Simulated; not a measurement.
# InP monolayer: modes against uniaxial strain along the armchair direction, normal to a, with the width clamped, part 2 of 3

Aim: how do the optical modes of InP monolayer shift and split under this strain?

DFT PBE, scalar-relativistic, plane waves, PAW; PAW set soft_1.

So far: Starting point; Bringing the structure to rest.

### Step 3. Tight relaxation

Phonons need small forces and stress, so the relaxation is finished with tight tolerances on 9×9×1 k points.

Input file input.yaml:

```yaml
crystal:
  lattice:
    - [4.2220820333, 0.0, 0.0]
    - [-2.1110410166, 3.6564302977, 0.0]
    - [0.0, 0.0, 24.8]
  atoms:
    - { symbol: In, position: [0.3333333333, 0.6666666667, 0.4131257197] }
    - { symbol: P, position: [0.6666666667, 0.3333333333, 0.3933258932] }
  periodic: [true, true, false]
kpoints:
  mp_grid: { grid: [9, 9, 1] }
hamiltonian:
  xc: pbe
  pseudopotentials: { kind: paw, paw: { folder: soft_1 } }
scf:
  occupations: { method: fixed }
output:
  forces: true
  stress: true
  eigenvalues: true
  write_density: true
  write_potential: true
  elf: true
  volumetric_format: npy
relax:
  adjacent_minimum: "off"
  f_tol: 0.001
  max_steps: 60
  cell: { stress_2d_tol: 0.002 }
```

On the command line:

```sh
> dft run input.yaml --threads 4 --pin off --max-ram 16384MiB --backend cpu --events-out ev --progress --plain --runs-dir out
```

Numbers of over 12 decimals in the logs are rounded to 6 here.

Log:

```text
[...]
Crystal: 2 atoms, lattice volume = 382.856 Å³
Basis set: ecut = 420 eV, 7445 PW (Γ), exchange–correlation on 60×60×360 points (8 copies of the dense FFT grid, shifted against one another)
Bands: 13, of which v1, the nominal top of the filled ones, is band 9 counted from 1 (8 counted from 0)
Symmetry: 6 space group operations
[...]
k-points: 12 of 81 (time reversal used)
[...]
° read free of the cell's end (the report's vacuum.weakly_bound_levels)
--- Relaxed structure (3 steps of the walk, 3 accepted, 1 SCFs on fresh bases) ---
[...]
cell:  # Å, volume = 382.9284 Å³
    - [4.222480, -2.8870225575283954e-11, 0]
    - [-2.111240, 3.656775, 0]
    - [0, 0, 24.8]
  atoms:
    - { symbol: In, position: [0.333333, 0.666667, 0.413123] }
    - { symbol: P, position: [0.666667, 0.333333, 0.393329] }
[key lines of the parts left out:]
SCF converged after 10 iterations
Free energy (F): -6353.205383 eV
Fermi energy:    -5.152549 eV
P = ½ c Tr σ = 0.0000 N/m
```

Run time: 9 s. Hardware: 4 threads of Arm Neoverse V2, shared host; peak memory 0.59 GiB.

Little changed from the start: no atom moved by 0.005 Å and no cell edge by 0.1 %.

Numbers from this step:

```
gap on the k-mesh : 1.036 eV
area per atom     : 7.72 Å²
```

Electrostatic potential energy in the ac plane at fractional y = 0.333, with atoms of P within 0.2 Å of it. With pseudopotentials it is smooth inside the atoms' cores, unlike the true potential.

Ten even steps from '0' (-9.8 eV) to '9' (0.5 eV), each cell a mean:
```
99999999999999
99999999999999
99999999999999
99999999999999
99999999999999
99999999999999
99999999999999
99999999999999
99999999999999
99999999999999
98888999999999
88888999999999
88778899999998
54345654323356
54345410000003
88888875434568
99999999999999
99999999999999
99999999999999
99999999999999
99999999999999
99999999999999
99999999999999
99999999999999
```
Columns run along a (4.2 Å; values clipped at the 3rd and 97th percentile), rows up along c (24.8 Å). Atoms in or near the plane, at fractional coordinates: P at (0.67, 0.39).

Valence density in the ac plane at fractional y = 0.333, with atoms of P within 0.2 Å of it. It is the smooth field of the valence electrons, not physical close to the nuclei.

Ten steps, logarithmic in the rise over the least value, from '0' (0.00 e/Å³) to '9' (0.65 e/Å³), each cell a mean:
```
00000000000000
00000000000000
00000000000000
00000000000000
00000000000000
00000000000000
00000000000000
00000000000000
00000000000000
00000000000000
00000000000000
00000000000000
33333333344333
66666778888877
77667899989998
44334567888876
10001122233221
00000000000000
00000000000000
00000000000000
00000000000000
00000000000000
00000000000000
00000000000000
```
Columns run along a (4.2 Å), rows up along c (24.8 Å). Atoms in or near the plane, at fractional coordinates: P at (0.67, 0.39).

ELF in the ac plane at fractional y = 0.333, with atoms of P within 0.2 Å of it. It is the smooth field of the valence electrons, not physical close to the nuclei.

Ten even steps from '0' (0.00) to '9' (0.88), each cell a mean:
```
00000000000000
00000000000000
00000000000000
00000000000000
00000000000000
00000000000000
00000000000000
00000000000000
00000000000000
00000000000000
00000000000000
00000000111000
21112234444432
43223578878876
42224788412798
31012589999986
00000134566532
00000000010000
00000000000000
00000000000000
00000000000000
00000000000000
00000000000000
00000000000000
```
Columns run along a (4.2 Å), rows up along c (24.8 Å). Atoms in or near the plane, at fractional coordinates: P at (0.67, 0.39).

The largest force component left is 3.5e-4 meV/Å, within the tolerances set.

### Step 4. Modes at rest

Phonons follow from the second derivative of the energy, found here by linear response.

The modes at rest are the reference of the series.

input.yaml, the sections that differ from step 3:

```yaml
crystal:
  lattice:
    - [4.2224802749, 0.0, 0.0]
    - [-2.1112401374, 3.6567751851, 0.0]
    - [0.0, 0.0, 24.8]
  atoms:
    - { symbol: In, position: [0.3333333333, 0.6666666667, 0.4131227579] }
    - { symbol: P, position: [0.6666666667, 0.3333333333, 0.393328855] }
  periodic: [true, true, false]
output:
  eigenvalues: true
phonons:
  method: dfpt
# kpoints, hamiltonian, scf: as in step 3
# relax: removed
```

Log:

```text
[...]
Crystal: 2 atoms, lattice volume = 382.928 Å³
Basis set: ecut = 420 eV, 7445 PW (Γ), exchange–correlation on 60×60×360 points (8 copies of the dense FFT grid, shifted against one another)
Bands: 13, of which v1, the nominal top of the filled ones, is band 9 counted from 1 (8 counted from 0)
Symmetry: 6 space group operations
k-points: 25 of 81 (irreducible under 2 space group operations, time reversal used)
[...]
SCF iter   1: F=—  HF=-6353.862518 eV  |F-HF|=—  |Δ(HF+E_count)|=         —  Δρ=1.58e-2  dr2=2.50e0  ethr=3.10e-3  ⟨swp⟩=7.4  Hψ=2285  notcnv=0  defer=50
[...]
SCF iter  12: F=-6353.205383 eV  HF=-6353.205383 eV  |F-HF|=9.09e-12  |Δ(HF+E_count)|=  8.91e-11  Δρ=4.95e-8  dr2=3.20e-11  ethr=1.00e-12  ⟨swp⟩=22.0  Hψ=3664  notcnv=0
SCF 1 converged in 12 iterations: F = -6353.205383 eV  dr2 = 3.20e-11
[...]
DFPT response loops at Γ: preconditioner auto → none (the input reference at scf.mixing.eps_inf says where Resta's filter doesn't serve); β = 0.50; Broyden in place of MSR1
SCF converged after 12 iterations
Free energy (F): -6353.205383 eV
[...]
Internal energy: -6353.205383 eV  (E = F + TS)
E sigma→0 (E₀):  -6353.205383 eV
Fermi energy:    -5.152551 eV
[...]
--- Band table (eV; the first three rows and the last of 25) ---
  k-point 0: bands = [... 5 lower, -15.2166, -7.0977, -5.3696, -5.3696, -4.1164, -1.6056, -0.2140, -0.2140]
  k-point 1: bands = [... 5 lower, -15.1134, -7.1756, -6.2158, -5.5687, -3.3023, -1.4916 (-1.4918°), -0.3899, -0.0766]
  k-point 2: bands = [... 5 lower, -14.8172, -8.1483, -6.3760, -5.9956, -2.7403, -1.5258 (-1.5257°), -0.1613, 0.2576]
  k-point 24: bands = [... 5 lower, -14.1606, -9.6532, -7.2688, -5.6880, -2.5705, -0.7013 (-0.7013°), -0.0001, 0.8652]
  ° read free of the cell's end (the report's vacuum.weakly_bound_levels)
--- Phonons (Γ-DFPT): 4 representative perturbations + reference, on 25 of 81 k-points (Σ response iterations 16) ---
  k mesh reduced under 2 symmetry operations, with k and −k counted as one. Each operation leaves every solved perturbation unchanged. A smaller set is not used because it would not reduce the number of displacements times k-points to solve
  ASR residual: 8.839e-5 → 0.000e0 eV/Å²; symmetrization residual: 1.067e-5 eV/Å²
  ASR residual per site (eV/Å²): 5.59e-6 8.84e-5
  Γ frequencies (cm⁻¹): 0.00 0.00 0.00 129.86 333.47 333.47
  non-analytic LO–TO correction: not included (Born effective charges unavailable; polar crystals: no LO–TO splitting at Γ)
```

It took 16 s on 4 threads; peak memory 0.98 GiB.

Numbers from this step:

```yaml
sum_rule_residual_before_enforcement: 8.84e-5 eV/Å²
point_group: 3m
highest_optical_mode_at_the_zone_centre_no_lo_to_term: 333.5 cm⁻¹
lowest_optical_zone_centre_mode: 129.9 cm⁻¹
```

Without the LO-TO term. Patterns of degenerate modes are one choice out of their space. The modes at Γ (shares of kinetic energy by element, %):

| mode | frequency (cm⁻¹) | symmetry | In % | P % |
| --- | --- | --- | --- | --- |
| 1 | 0.0 | acoustic | 79 | 21 |
| 2 | 0.0 | acoustic | 79 | 21 |
| 3 | 0.0 | acoustic | 79 | 21 |
| 4 | 129.9 | A1 | 21 | 79 |
| 5 | 333.5 | E | 21 | 79 |
| 6 | 333.5 | E | 21 | 79 |

Displacements in mode 4 (129.9 cm⁻¹), the largest set to 1:
```
In1  0.00  0.00 -0.27
P2   0.00  0.00  1.00
```

Displacements in mode 5 (333.5 cm⁻¹), the largest set to 1:
```
In1  0.00 -0.27  0.00
P2   0.00  1.00  0.00
```

Before it was imposed, the acoustic sum rule was missed by 8.8e-5 eV/Å². Small misses are needed for a sound result but don't prove that mesh and cutoff are converged. The lowest optical mode is real, 130 cm⁻¹.

### Step 5. Relaxation of a member: uniaxial strain of +5 % along the armchair direction, normal to a, with the width clamped

The cell takes a uniaxial strain of +5 % along the armchair direction, normal to a, with the width clamped. The cell is held, and the atoms relax in it.

input.yaml, the sections that differ from step 4:

```yaml
crystal:
  lattice:
    - [4.2224802749, 0.0, 0.0]
    - [-2.1112401374, 3.8396139445, 0.0]
    - [0.0, 0.0, 24.8]
  atoms:
    - { symbol: In, position: [0.3354783362, 0.6709566723, 0.4119548596] }
    - { symbol: P, position: [0.6645216638, 0.3290433277, 0.3944967533] }
  periodic: [true, true, false]
scf:
  occupations: { method: gaussian, width: 0.02 }
output:
  forces: true
  stress: true
  eigenvalues: true
relax:
  adjacent_minimum: "off"
  f_tol: 0.001
  max_steps: 60
# kpoints, hamiltonian: as in step 4
# phonons: removed
```

Log:

```text
[...]
--- Relaxed structure (3 steps of the walk, 3 accepted, 0 SCFs on fresh bases) ---
  F+E_penalty+E_count = -6353.15118852 eV   max|allowed force component| = 6.376e-4 eV/Å
  cell:  # Å, volume = 402.0748 Å³
    - [4.2224802749, -2.7492811273229622e-11, 0.0]
    - [-2.111240137425, 3.839614, 0.0]
    - [0.0, 0.0, 24.8]
  atoms:
    - { symbol: In, position: [0.335887, 0.671774, 0.411746] }
    - { symbol: P, position: [0.664113, 0.328226, 0.394706] }
[key lines of the parts left out:]
SCF converged after 6 iterations
Free energy (F): -6353.151189 eV
Fermi energy:    -4.901229 eV
P = ½ c Tr σ = -1.4924 N/m
```

Run time: 11 s. Hardware: 4 threads; peak memory 0.65 GiB.

Relaxation path:

| step | energy less that of the first step (eV) | largest force component (eV/Å) |
| --- | --- | --- |
| 1 | 0.0000 | 0.0487 |
| 2 | -0.0002 | 0.0041 |
| 3 | -0.0002 | 0.0006 |

Forces are held to the 2 operations that the run works with; a distortion that breaks them can't arise in this run.

Final coordinates:

```
In P
1.0
     4.22248    0.00000    0.00000
    -2.11124    3.83961    0.00000
     0.00000    0.00000   24.80000
In P
1 1
Direct
  0.33589 0.67177 0.41175
  0.66411 0.32823 0.39471
```

This step gave:

```yaml
gap_on_the_k_mesh: 0.4610 eV
area_per_atom: 8.106 Å²
```

The largest force component left is 0.64 meV/Å.

### Step 6. Zone-centre modes of the member: uniaxial strain of +5 % along the armchair direction, normal to a, with the width clamped

The zone-centre modes follow for uniaxial strain of +5 % along the armchair direction, normal to a, with the width clamped.

input.yaml, the sections that differ from step 5:

```yaml
crystal:
  lattice:
    - [4.2224802749, 0.0, 0.0]
    - [-2.1112401374, 3.8396139445, 0.0]
    - [0.0, 0.0, 24.8]
  atoms:
    - { symbol: In, position: [0.3358868415, 0.671773683, 0.4117459014] }
    - { symbol: P, position: [0.6641131585, 0.328226317, 0.3947057115] }
  periodic: [true, true, false]
scf:
  occupations: { method: fixed }
output:
  eigenvalues: true
phonons:
  method: dfpt
# kpoints, hamiltonian: as in step 5
# relax: removed
```

Log:

```text
zone centre: on kpoints.mp_grid the ground state, and the responses unless they are solved on pairs of k-points, stand on 25 of the mesh's 81 k-points, reduced under 2 symmetry operations, with k and −k counted as one. Each operation leaves every solved displacement unchanged or reverses it
[...]
Crystal: 2 atoms, lattice volume = 402.075 Å³
Basis set: ecut = 420 eV, 7877 PW (Γ), exchange–correlation on 60×60×360 points (8 copies of the dense FFT grid, shifted against one another)
Bands: 13, of which v1, the nominal top of the filled ones, is band 9 counted from 1 (8 counted from 0)
Symmetry: 2 space group operations
k-points: 25 of 81 (time reversal used)
[...]
SCF iter   1: F=—  HF=-6353.784462 eV  |F-HF|=—  |Δ(HF+E_count)|=         —  Δρ=1.52e-2  dr2=2.41e0  ethr=3.10e-3  ⟨swp⟩=6.8  Hψ=2192  notcnv=0  defer=50
[...]
SCF iter  10: F=-6353.151189 eV  HF=-6353.151189 eV  |F-HF|=8.09e-11  |Δ(HF+E_count)|=  8.19e-11  Δρ=1.26e-7  dr2=7.19e-11  ethr=1.00e-12  ⟨swp⟩=22.9  Hψ=4522  notcnv=0
SCF 1 converged in 10 iterations: F = -6353.151189 eV  dr2 = 7.19e-11
[...]
SCF converged after 10 iterations
Free energy (F): -6353.151189 eV
[...]
Internal energy: -6353.151189 eV  (E = F + TS)
E sigma→0 (E₀):  -6353.151189 eV
Fermi energy:    -5.132050 eV
[...]
--- Band table (eV; the first three rows and the last of 25) ---
  k-point 0: bands = [... 5 lower, -15.0841, -6.9502, -5.7217, -5.3918, -4.6710, -1.5091 (-1.5092°), -0.5053, -0.3575]
  k-point 1: bands = [... 5 lower, -14.9969, -7.2282, -6.3778, -5.5587, -3.7391, -1.4306 (-1.4307°), -0.6480, -0.0266]
  k-point 2: bands = [... 5 lower, -14.7486, -8.3877, -6.2914, -5.9217, -2.9190, -1.5242 (-1.5241°), -0.4446, 0.0785]
  k-point 24: bands = [... 5 lower, -14.0936, -9.6641, -7.3270, -5.5849, -2.6410, -1.3627, -0.4070, 0.7377]
  ° read free of the cell's end (the report's vacuum.weakly_bound_levels)
[...]
ASR residual: 1.073e-4 → 0.000e0 eV/Å²; symmetrization residual: 2.011e-5 eV/Å²
  ASR residual per site (eV/Å²): 1.07e-4 1.04e-4
  Γ frequencies (cm⁻¹): 0.00 0.00 0.00 115.72 300.22 308.33
[...]
```

Run time: 21 s. Hardware: 4 threads; peak memory 1 GiB.

Numbers from this step:

| Item | Value |
| --- | --- |
| sum-rule residual before enforcement | 1.07e-4 eV/Å² |
| point group | m |
| highest optical mode at the zone centre (no LO-TO term) | 308.3 cm⁻¹ |
| lowest optical zone-centre mode | 115.7 cm⁻¹ |

Without the LO-TO term. Patterns of degenerate modes are one choice out of their space. The modes at Γ (shares of kinetic energy by element, %):

| mode | frequency (cm⁻¹) | symmetry | In % | P % |
| --- | --- | --- | --- | --- |
| 1 | 0.0 | acoustic | 79 | 21 |
| 2 | 0.0 | acoustic | 79 | 21 |
| 3 | 0.0 | acoustic | 79 | 21 |
| 4 | 115.7 | A' | 21 | 79 |
| 5 | 300.2 | A' | 21 | 79 |
| 6 | 308.3 | A'' | 21 | 79 |

The lowest optical mode is real, 116 cm⁻¹, and the highest lies at 308.3 cm⁻¹.

For the highest optical mode at the zone centre (no LO-TO term), step 4 gave 333 cm⁻¹; this run, with strain 5 %, gives 308 cm⁻¹ (-8 %).

[end of part 2 of 3]

[Logs are printed without paths, hosts, clocks, repeated set-up lines and the standing remarks that a program may print on its own settings, such as how far it seeks lower states.]

[Hosts, paths, dates, database ids (printed as entryN), source tags and the programs' standing remarks are cut or masked in the printed files.]
